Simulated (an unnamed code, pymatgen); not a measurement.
**Indexing a powder pattern**

Radiation: X-rays of λ = 0.5 Å. One phase. It contains Ba, V and K. Its calculated density is 1.90 g/cm³.

The pattern is calculated, not measured: kinematic powder X-ray diffraction, neutral independent atoms without anomalous dispersion, Lorentz-polarisation factor of an unpolarised beam without monochromator (pymatgen; isotropic B of 1.01 Å² (Ba), 1.09 Å² (V) and 1.53 Å² (K)). In this Laue class inequivalent planes fall at the same angle; a line is named by one strong member, which may differ between radiations. Listed are the 25 strongest lines between 0° and 14°.

```tsv
2θ (°)	I
1.571	100.0
3.143	23.9
4.715	7.9
6.289	2.8
7.091	1.4
7.149	2.1
7.377	1.4
7.542	3.1
7.863	10.5
7.968	5.5
8.223	7.6
8.805	2.5
9.128	0.3
9.439	2.5
9.826	2.2
10.980	1.4
11.016	1.7
12.265	9.8
12.366	5.1
12.596	0.7
12.663	0.4
12.664	4.9
13.146	3.6
13.549	0.8
13.794	2.2
```

**Task.** Index the lines, give the cell and say what the absences tell of the space group.

A cell with hexagonal axes accounts for every line: 1/d² = 4(h² + hk + k²)/(3a²) + l²/c². Least squares over the listed lines gives 4/(3a²) = 0.060861 and 1/c² = 0.000334 Å⁻².

```
2θ (°)  1/d² obs     hkl  1/d² calc
 1.571   0.00301     003    0.00301
 3.143   0.01203     006    0.01203
 4.715   0.02707     009    0.02708
 6.289   0.04814  0 0 12    0.04814
 7.091   0.06119     101    0.06120
 7.149   0.06219     012    0.06220
 7.377   0.06622     104    0.06621
 7.542   0.06921     015    0.06922
 7.863   0.07522  0 0 15    0.07521
 7.968   0.07723     107    0.07724
 8.223   0.08225     018    0.08226
 8.805   0.09428  1 0 10    0.09429
 9.128   0.10131  0 1 11    0.10131
 9.439   0.10831  0 0 18    0.10831
 9.826   0.11736  1 0 13    0.11735
10.980   0.14645  1 0 16    0.14644
11.016   0.14741  0 0 21    0.14742
12.265   0.18260     110    0.18258
```

(The table shows the first 18 lines; the rest index alike.) Cell: a = 4.6806 Å, c = 54.6945 Å; volume 1037.7 Å³.

All indices obey -h+k+l=3n, so the lattice is rhombohedrally centred (R). The space group sets no further condition on zones or rows. Absences alone leave R3, R-3, R32, R3m and R-3m; intensities must choose among them.

The cell's mass is ρV/1.6605 = 1187 u, which 3 × K4BaV2 (395.60 u each) matches.

Structure used (K₄BaV₂, R-3m (no. 166)):

| site | atom | x | y | z |
| --- | --- | --- | --- | --- |
| 3a | Ba | 0 | 0 | 0 |
| 6c | V | 0 | 0 | 0.6679 |
| 6c | K | 2/3 | 1/3 | 0.9395 |
| 6c | K | 0 | 0 | 0.8674 |

A made-up structure: cell and coordinates come from a PBEsol relaxation of a made-up starting structure.

What the underlying runs cost (K4BaV2), all on 4 threads of Arm Neoverse V1, shared host:

| program | run | level | atoms | k-mesh | cutoff | wall time |
| --- | --- | --- | --- | --- | --- | --- |
| pymatgen | X-ray powder pattern | – | – | – | – | 1.4 s |
| unnamed code | cell relaxation | PBEsol, spin-polarised | 7 | 6×6×6 | 420 eV | 14 min |

[Logs are printed without paths, hosts, clocks, repeated set-up lines and the standing remarks that a program may print on its own settings, such as how far it seeks lower states.]

[A formula made up here can match a known compound.]
